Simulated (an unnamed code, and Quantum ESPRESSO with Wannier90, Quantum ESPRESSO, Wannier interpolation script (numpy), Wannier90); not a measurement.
## free-standing triangular Fe monolayer, spacing 3.024 A in the unnamed code and in Quantum ESPRESSO with Wannier90

The same cell of free-standing triangular Fe monolayer, spacing 3.024 A goes through two programs. Which numbers are robust?

Calculated with the unnamed code, and Quantum ESPRESSO with Wannier90; PBEsol, plane waves, spinors with spin–orbit coupling; Wannier interpolation.

## 1. The starting structure

The cell holds 1 atom: 1 Fe. Cell: a = 3.024 Å, b = 3.024 Å, c = 14.000 Å, α = 90.0°, β = 90.0°, γ = 120.0°. model lattice. Vacuum lies along c.

 

## 2. The state with spin–orbit coupling, the unnamed code

Without spin–orbit coupling the anomalous Hall conductivity of a collinear magnet vanishes, so the run uses two-component states. It also sets the energy scale for the windows of the Wannier step. With the coupling on, the direction of the moments lowers the symmetry and decides which components may be finite. A path through the zone is solved too, as a test for the model.

Starting order: parallel moments, majority spin along (0.00, 0.00, 1.00).

Contents of input.yaml:

```yaml
crystal:
  lattice:
    - [3.024, 0.0, 0.0]
    - [-1.512, 2.618861, 0.0]
    - [0.0, 0.0, 14.0]
  atoms:
    - { symbol: Fe, position: [0.0, 0.0, 0.5], spin: 2.8, spin_axis: [0.0, 0.0, 1.0] }
kpoints:
  mp_grid: { grid: [8, 8, 1] }
  band_path:
    path:
      - [0.0, 0.0, 0.0]
      - [0.4999999872, 1.71e-08, 0.0]
      - [0.3333333248, 0.333333359, 0.0]
      - [0.0, 0.0, 0.0]
    npoints: 15
scf:
  occupations: { method: fermi_dirac, width: 0.05 }
  n_extra_bands: 12
  max_iter: 120
hamiltonian:
  xc: pbesol
  pseudopotentials: { kind: nc_fr }
magnetization:
  noncollinear: true
  spin_orbit: true
basis:
  ecutwfc: 980.0
output:
  write_bands: true
  eigenvalues: true
checkpoint:
  write: ck
```

The run is started by

```
$ dft run input.yaml --threads 2 --pin off --max-ram 6144MiB --backend cpu --events-out ev --progress --plain --runs-dir out
```

Numbers of over 12 decimals in the logs are rounded to 6 here.

The program printed:

```text
Warning: basis.ecutwfc = 980 eV is below the records' recommended 1224.512381 eV, and the density's cutoff is lower with it unless basis.ecutrho_ratio is high enough to keep the records' density cutoff: compare with a run at a higher cutoff
scf.n_extra_bands = 12 over 16 filled bands (N_el = 16.0): the run solves 28 bands
Engine: dft, aarch64-unknown-linux-gnu
Pseudopotentials: kind: nc_fr
[...]
k-point 0: bands = [... 12 lower, -4.0700, -3.8919, -3.8269, -1.3516, -1.2231, -1.1141, -1.0371, -0.8465, ... 8 higher]
  k-point 1: bands = [... 12 lower, -4.0315, -4.0012, -3.8737, -1.3111, -1.3080, -1.2407, -1.0159, -0.7302, ... 8 higher]
  k-point 2: bands = [... 12 lower, -3.9953, -3.9256, -3.7274, -1.6699, -1.5298, -0.9970, -0.7997, -0.6511, ... 8 higher]
  k-point 9: bands = [... 12 lower, -3.9499, -2.0046, -1.6925, -1.5320, -1.3181, -0.6149, 1.2582, 1.7188, ... 8 higher]
[key lines of the parts left out:]
SCF converged after 11 iterations
Magnetization: |M| = 3.1543 μB,  M = (-0.0000, -0.0000, +3.1543) μB
Free energy (F): -3403.746077 eV
Fermi energy:    -1.447586 eV
```

Wall time 42 s (2 threads of Arm Neoverse V2, shared host); peak memory 0.82 GiB; 83 s of CPU time.

Read from the output:

```yaml
fermi_energy: -1.448 eV
magnetization: 3.154 μB
```

The run ends ferromagnetic, in the typed pattern.

The cutoff lies under the one recommended for these potentials, to save time; total energies need not be converged at it.

## 3. Wannier functions

The dense sums are done on a tight-binding model made from this coarse mesh. The frozen window covers the Fermi energy, where the model has to be best; the outer window reaches high to give the trial orbitals states to project on.

Trial orbitals: Fe 4s, Fe 4p and Fe 3d (18 spinor functions). The windows are counted from the Fermi energy of the run before: outer to 38.0 eV above it, frozen to 3.0 eV.

input.yaml, the sections that differ from step 2:

```yaml
kpoints:
  mp_grid: { grid: [8, 8, 1] }
checkpoint:
  read: ck
  post_process_only: true
output:
  wannier:
    kmesh: [5, 5, 1]
    projections:
      - { species: Fe, l: s, shell: 4 }
      - { species: Fe, l: p, shell: 4 }
      - { species: Fe, l: d, shell: 3 }
    seedname: w
    disentanglement:
      window: [-6.4, 36.55]
      frozen_window: [-6.4, 1.55]
      conv_tol: 1.0e-07
      mix: 1.0
    minimise: true
    conv_tol: 1.0e-05
    max_iter: 1500
    write_tb: true
    ahc: { kmesh: [20, 20, 1], sigma_tolerance_s_per_cm: 10.0 }
# crystal, scf, hamiltonian, magnetization, basis: as in step 2
```

The program printed:

```text
[...]
Fe: the file doesn't list 4p, so it is added from the neutral free atom
[...]
Crystal: 1 atoms, lattice volume = 110.872 Å³
Basis set: ecut = 980 eV, 7745 PW (Γ)
Bands: 28, of which v1, the nominal top of the filled ones, is band 16 counted from 1 (15 counted from 0)
Symmetry: 12 space group operations + 12 with time reversal
[...]
k-points: 10 of 64 (time reversal used)
[...]
Wannier search: line search 1 of at most 1500: gauge-dependent spread (as the search counts it) 9.1557366 Å², largest recent change 2.3e0 Å² and fall left 3.4e-2 Å² against conv_tol 1.0e-5 Å², 0 stops escaped
WARN: <dir> by an estimate from the overlaps, the levels of the selected subspace lie 0.046 eV from the frozen bands on average, midway between mesh points. Up to 0.02 eV counts as a good interpolation. More projections, another frozen window or a finer output.wannier.kmesh can bring them closer
[key lines of the parts left out:]
Magnetization: |M| = 3.1543 μB,  M = (-0.0000, +0.0000, +3.1543) μB
Free energy (F): -3403.746077 eV
Fermi energy:    -1.447586 eV
```

Elapsed: 4.7 min, on 2 threads; peak memory 2 GiB; 9.3 min of CPU time.

Read from the output:

```yaml
gauge_invariant_spread: 14.78 Å²
total_spread: 19.11 Å²
line_searches_of_the_spread: 75
subspace_iterations: 39
mean_miss_of_frozen_states_between_mesh_points: 0.04588 eV
```

## 4. Berry-phase sums

Now the model is summed over the zone. Several meshes show the convergence; the finer ones use the symmetry of the state to skip equivalent points.

A script picks the subspace from the projections, lowers the spread by a short descent, and takes spin and orbital operators from the orthonormalised projections. Pairs of states closer than 0.02 eV are damped in the spin and orbital sums (the key broadening serves the optics alone). Meshes are rounded to multiples of the Wannier mesh, and the results are averaged over the point group, which imposes its zeros and equalities. The tops of the windows are set anew from the energies on the Wannier mesh. The key l_leaves_out drops the listed p shells from the orbital operator. The cell holds 14.0 Å along the normal, vacuum included. Logs give S/cm of that cell; tables and results give the sheet's conductance, and components with a current or field along the normal have no meaning. The axis is that of the majority spin, which the programs print as a positive magnetization.

Contents of berry.in:

```
seed = w
model = projections
fermi_energy = -1.44759
temperature = 300
threads = 2
electrons = 8
moments = -0.000 -0.000 2.982
meshes = 60 60 1  135 135 1  200 200 1
reduce_mesh = true
outer_window = -6.4 35.88
frozen_window = -6.4 1.55
subspace_iterations = 15
spread_steps = 150
start = atomic
l_leaves_out = 2  # p shells of the metals
broadening = 0.05
plane = -0.5 -0.5 -0.0  1 0 0  0 1 0
plane_points = 61
node_window = 0.2
node_mesh = 14
tight_binding_limit = true
bands_file = bands.tsv
path = 0 0 0  0.49999999 1.71e-08 0  0.33333332 0.33333336 0  0 0 0
check_window = 1.5
```

The run is started by

```
$ python berry.py berry.in
```

The program printed:

```text
Wannier interpolation of Berry-phase quantities

 bands 152, functions 18, k-points 25 (5 5 1), neighbours 8
 states in the outer window: 113 to 143; frozen: 12 to 14
 subspace: Omega_I = 14.1004 A^2 after 15 iterations; least singular value of the projections 1.74e-01; spread descent 45 steps; share on the trial orbitals 0.9630
 total spread 23.0408 A^2
   n      centre (A)                     spread (A^2)
   1    0.0000    0.0000    6.9994     2.0851
   2    0.0000    0.0000    6.9991     1.9890
   3    0.0000    0.0000    7.0007     2.8007
   4    0.0000    0.0000    7.0011     2.9685
   5    0.0000    0.0000    7.0000     1.8958
   6    0.0000    0.0000    7.0000     1.8404
[...]
sums are averaged over 24 operations of the point group (12 with time reversal)
 Fermi level of the model for 8 electrons at 300 K: -1.5114 eV (-64 meV from the typed one)

 bands on the path within 1.5 eV of the Fermi level: miss against the run's own, r.m.s. 48.1 meV, largest 326 meV (539 levels)
 model ready after 4 s

 anomalous Hall conductivity at the Fermi level (S/cm)
   mesh            T = 0: yz          zx          xy    |  T: yz          zx          xy       seconds   points summed
   60   60    1          0.0         0.0      -291.1  |         0.0         0.0      -223.3       1.1      3600
  135  135    1          0.0         0.0      -298.0  |         0.0         0.0      -222.8       0.6      1875
  200  200    1          0.0         0.0      -297.9  |         0.0         0.0      -224.2       1.1      3850
 mesh 60 60 1: spin Hall z:xy x:yz y:zx    -101.2      -0.3       4.8; orbital     558.5    -198.9      19.0; Nernst   0.000   0.000  -0.392
 mesh 135 135 1: spin Hall z:xy x:yz y:zx    -100.7      -0.3       4.9; orbital     558.4    -199.0      19.1; Nernst   0.000   0.000  -0.385
 mesh 200 200 1: spin Hall z:xy x:yz y:zx    -101.4      -0.3       4.9; orbital     558.5    -199.1      19.0; Nernst   0.000   0.000  -0.390
 without the off-diagonal position elements, mesh 135 135 1, at T:         0.0         0.0      -219.9
 largest part removed by the averaging on the shifted mesh 60 60 1 (noise of model and mesh): ahc 0, shc 0, ohc 0

 at the Fermi level, T = 300 K: states below 8.000, density of states 2.312 /eV a cell
 anomalous Nernst conductivity yz zx xy (A/(m K)):     0.000     0.000    -0.390
 plasma energies xx yy zz (eV):    3.403    3.403    0.000
 spin moment of the model (muB):    0.000    0.000    3.305
 orbital moment about the atoms (muB):   0.0000   0.0000   0.1382
 spin Hall conductivity ((hbar/e) S/cm); rows current, columns field
   x         0.0        0.0        0.0
             0.0        0.0       -0.3
             0.0       -4.9        0.0
   y         0.0        0.0        0.3
             0.0        0.0        0.0
             4.9        0.0        0.0
   z         0.0     -101.4        0.0
           101.4        0.0        0.0
             0.0        0.0        0.0
 orbital (atom-centred) Hall conductivity ((hbar/e) S/cm); rows current, columns field
   x         0.0        0.0        0.0
             0.0        0.0     -199.1
             0.0      -19.0        0.0
   y         0.0        0.0      199.1
             0.0        0.0        0.0
            19.0        0.0        0.0
   z         0.0      558.5        0.0
          -558.5        0.0        0.0
             0.0        0.0        0.0
[...]
curvature map on 61 x 61 points: largest |Omega| x y z (A^2)        0.0        0.0      836.7

 touching points of neighbouring bands within 0.2 eV: 7 found (0 s; the search isn't exhaustive)
    k (fractional)              lower band  E-EF (eV)  Chern number
  -0.1270   0.1569   0.0000        8       0.182 line or unresolved
   0.1559  -0.1293   0.0000        8       0.181 line or unresolved
   0.0748   0.0893   0.0000        8       0.193 line or unresolved
  -0.4127  -0.2749   0.0000        7      -0.168 line or unresolved
  -0.2763  -0.4100   0.0000        7      -0.165 line or unresolved
   0.3770   0.2878   0.0000        7      -0.125 line or unresolved
   0.2853   0.3887   0.0000        7      -0.137 line or unresolved

 done after 8 s
```

Elapsed: 8.6 s, on 2 threads; peak memory 0.39 GiB; 12 s of CPU time.

Counting electrons on the dense mesh moves the Fermi energy by -64 meV from the typed one; the mesh and smearing of the self-consistent run and the miss of the model all enter. All sums of the script use the moved value.

The model follows the run's bands within 1.5 eV of the Fermi energy to 48 meV r.m.s. and 326 meV at worst, inside the 50 and 400 meV that were set as limits.

On the meshes from coarse to fine the Hall conductance at 300 K reads -0.807, -0.805 and -0.810 e²/h. The last step changes it by under 1 %, so at the Fermi energy the sum has settled for this model.

On the meshes from coarse to fine the spin Hall component z:xy at 300 K reads -0.366, -0.364 and -0.366 (hbar/e) e²/h. The last step changes it by under 1 %, so at the Fermi energy the sum has settled for this model.

T = 300 K, mesh [200, 200, 1]. Table of anomalous Hall conductivity, xy by shift of the Fermi energy, zero at the neutral filling:

```
shift of the Fermi energy (eV)  anomalous Hall conductivity, xy (e²/h)
                         -1.50                                  -0.133
                         -1.35                                  -0.112
                         -1.20                                  -0.106
                         -1.05                                  -0.114
                         -0.95                                  -0.126
                         -0.80                                  -0.163
                         -0.65                                  -0.246
                         -0.50                                  -0.515
                         -0.35                                   -1.46
                         -0.20                                    0.01
                         -0.05                                  -0.738
                          0.00                                   -0.81
                          0.05                                  -0.577
                          0.20                                  -0.724
                          0.35                                   -1.17
                          0.50                                  -0.373
                          0.65                                  -0.121
                          0.80                                   0.238
                          0.95                                   0.176
                          1.05                                   0.072
                          1.20                                  -0.014
                          1.35                                  -0.039
                          1.50                                  -0.019
```

T = 300 K, mesh [200, 200, 1]. Table of spin Hall conductivity, z:xy by shift of the Fermi energy, zero at the neutral filling:

shift of the Fermi energy (eV), spin Hall conductivity, z:xy ((hbar/e) e²/h) and a bar from the least value:
```
    -1.50      0.048 ###########################
    -1.35      0.030 ###########################
    -1.20      0.014 ##########################
    -1.05     -0.003 ##########################
    -0.95     -0.016 #########################
    -0.80     -0.042 ########################
    -0.65     -0.090 #######################
    -0.50     -0.254 ##################
    -0.35     -0.848 
    -0.20      0.037 ###########################
    -0.05     -0.332 ################
     0.00     -0.366 ###############
     0.05     -0.259 ##################
     0.20     -0.275 #################
     0.35     -0.481 ###########
     0.50     -0.203 ####################
     0.65     -0.092 #######################
     0.80      0.141 ##############################
     0.95      0.100 #############################
     1.05      0.043 ###########################
     1.20     -0.003 ##########################
     1.35     -0.017 #########################
     1.50     -0.007 ##########################
```

## 5. SCF on spinors, Quantum ESPRESSO

The second program starts from the same cell and the same pattern of moments (typed as fractions of the valence charge, somewhat larger).

Starting order: parallel moments, majority spin along (0.00, 0.00, 1.00).

Contents of scf.in:

```
&control
  calculation = 'scf', prefix = 'w', outdir = './tmp', pseudo_dir = './pseudo'
/
&system
  ibrav = 0, nat = 1, ntyp = 1
  ecutwfc = 77
  occupations = 'smearing', smearing = 'fd', degauss = 0.003675
  nbnd = 29
  noncolin = .true., lspinorb = .true.
  starting_magnetization(1) = 0.262, angle1(1) = 0.0000, angle2(1) = 0.0000
/
&electrons
  conv_thr = 1e-09, mixing_beta = 0.4, mixing_mode = 'plain', electron_maxstep = 100
/
CELL_PARAMETERS angstrom
 3.02400000 0.00000000 0.00000000
 -1.51200000 2.61886100 0.00000000
 0.00000000 0.00000000 14.00000000
ATOMIC_SPECIES
 Fe 1.0 Fe.upf
ATOMIC_POSITIONS crystal
 Fe 0.00000000 0.00000000 0.50000000
K_POINTS automatic
 8 8 1 0 0 0
```

The run is started by

```
$ OMP_NUM_THREADS=1 mpirun -n 2 pw.x -nk 2 -in scf.in > scf.out
```

The program printed:

```text
[excerpt: banner, timings and solver notes left out]
Program PWSCF v.7.5 starts
     bravais-lattice index     =            0
     lattice parameter (alat)  =       5.7145  a.u.
     unit-cell volume          =     748.2020 (a.u.)^3
     number of atoms/cell      =            1
     number of atomic types    =            1
     number of electrons       =        16.00
     number of Kohn-Sham states=           29
[...]
Called by *egterg:
     Called by h_psi:
     General routines
     Parallel routines
=------------------------------------------------------------------------------=
   JOB DONE.
=------------------------------------------------------------------------------=
=------------------------------------------------------------------------------=
   JOB DONE.
=------------------------------------------------------------------------------=
[key lines of the parts left out:]
total magnetization       =    -0.00     0.00     3.15 Bohr mag/cell
!    total energy              =    -250.18040943 Ry
the Fermi energy is    -1.4450 ev
convergence has been achieved in  11 iterations
```

Read from the output:

| Property | Result |
| --- | --- |
| Fermi energy | -1.445 eV |
| magnetization | 0, 0, 3.15 μB |
| absolute magnetization | 3.33 μB |

The run ends ferromagnetic, in the typed pattern.

## 6. Non-self-consistent run

This interface needs every point of a uniform mesh, without symmetry, and many empty states for the outer window.

Contents of nscf.in:

```
&control
  calculation = 'nscf', prefix = 'w', outdir = './tmp', pseudo_dir = './pseudo', verbosity = 'low'
/
&system
  ibrav = 0, nat = 1, ntyp = 1
  ecutwfc = 77
  occupations = 'smearing', smearing = 'fd', degauss = 0.003675
  nbnd = 89
  noncolin = .true., lspinorb = .true.
  starting_magnetization(1) = 0.262, angle1(1) = 0.0000, angle2(1) = 0.0000
  nosym = .true., noinv = .true.
/
&electrons
  conv_thr = 1e-09, mixing_beta = 0.4, mixing_mode = 'plain', electron_maxstep = 100, diago_full_acc = .true.
/
CELL_PARAMETERS angstrom
 3.02400000 0.00000000 0.00000000
 -1.51200000 2.61886100 0.00000000
 0.00000000 0.00000000 14.00000000
ATOMIC_SPECIES
 Fe 1.0 Fe.upf
ATOMIC_POSITIONS crystal
 Fe 0.00000000 0.00000000 0.50000000
K_POINTS crystal
25
 0.0000000000 0.0000000000 0.0000000000 0.04000000
 0.0000000000 0.2000000000 0.0000000000 0.04000000
 0.0000000000 0.4000000000 0.0000000000 0.04000000
 ... (the rest of the uniform mesh)
```

The run is started by

```
$ OMP_NUM_THREADS=1 mpirun -n 2 pw.x -nk 2 -in nscf.in > nscf.out
```

The program printed:

```text
[excerpt: banner, timings and solver notes left out]
[banner, memory and clock lines left out]
     bravais-lattice index     =            0
     lattice parameter (alat)  =       5.7145  a.u.
     unit-cell volume          =     748.2020 (a.u.)^3
     number of atoms/cell      =            1
     number of atomic types    =            1
     number of electrons       =        16.00
     number of Kohn-Sham states=           89
     kinetic-energy cutoff     =      77.0000  Ry
     charge density cutoff     =     308.0000  Ry
[...]
18.2373  18.2649  18.2682  18.2870  18.3017  18.3103  18.4059  18.4463
    19.0952  19.5630  20.7202  21.2391  21.4180  21.4503  21.9567  21.9846
    23.2833  23.3533  23.3594  23.3720  23.4124  23.5746  23.5790  23.6978
    23.9966  24.0562  24.1541  24.2895  26.5057  26.5303  26.6658  26.6754
    27.7100
     the Fermi energy is    -1.4800 ev
     (compare with:    -1.4450 eV, computed in scf)
     XML data file, pseudopotentials, collected wavefunctions
```

[end of part 1 of 2]

[Logs and program files are shortened in this print: banners, set-up blocks, solver, clock and traceback lines can be left out without a mark of their own.]

[Logs are printed without paths, hosts, clocks, repeated set-up lines and the standing remarks that a program may print on its own settings, such as how far it seeks lower states.]

[Hosts, paths, dates, database ids (printed as entryN), source tags and the programs' standing remarks are cut or masked in the printed files.]

[Where a cell is said to come from a database of computed structures, the database is the Materials Project.]

[Lattice constants of own cells that a recipe calls measured were typed without a cited source.]
